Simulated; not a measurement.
Records of electronic-structure calculations.

## Work function of Hf(0001): what the settings cost and change

The cell holds 7 atoms: 7 Hf. Its edges and angles: a = 3.200 Å, b = 3.200 Å, c = 33.187 Å, α = 90.0°, β = 90.0°, γ = 60.0°. Vacuum lies along c.

```yaml
method: plane-wave DFT, PBE, built-in PAW
program: unnamed code
settings_of_one_run: metal Hf, face 0001, setting cutoff 200 eV
cost: 13 runs, 30 min in all on 2 threads of Arm Neoverse N1, shared host (the runs of this entry)
notes: The program’s warnings: cutoff below recommended, model core unresolved on the dense grid and vacuum density over bound. Against the finest mesh, 22 points along a, the coarser ones are off by +0.10 (3), -0.01 (5) and +0.00 (10) eV. The program marks the value as in doubt in “cutoff 200 eV”. The ladder’s slabs use the tabulated experimental lattice constant (two decimals; a low-temperature value for the alkali metals).
work_function_cutoff_200_ev: 4.543 eV
work_function_cutoff_420_ev: 4.360 eV
work_function_cutoff_600_ev: 4.360 eV
work_function_fermi_dirac_smearing_0p3_ev: 4.322 eV
```

The run at the highest cutoff gives 4.36 eV, and the settings tried spread the value from 4.32 to 4.54 eV. Against 600 eV, a cutoff of 200 eV is off by +0.182 eV.

[Logs are printed without paths, hosts, clocks, repeated set-up lines and the standing remarks that a program may print on its own settings, such as how far it seeks lower states.]

[Hosts, paths, dates, database ids (printed as entryN), source tags and the programs' standing remarks are cut or masked in the printed files.]

[Maps of the electrostatic potential energy from the program leave out the sawtooth potential of an applied field or a dipole correction, so their vacuum need not be flat; planar profiles and work functions include it.]
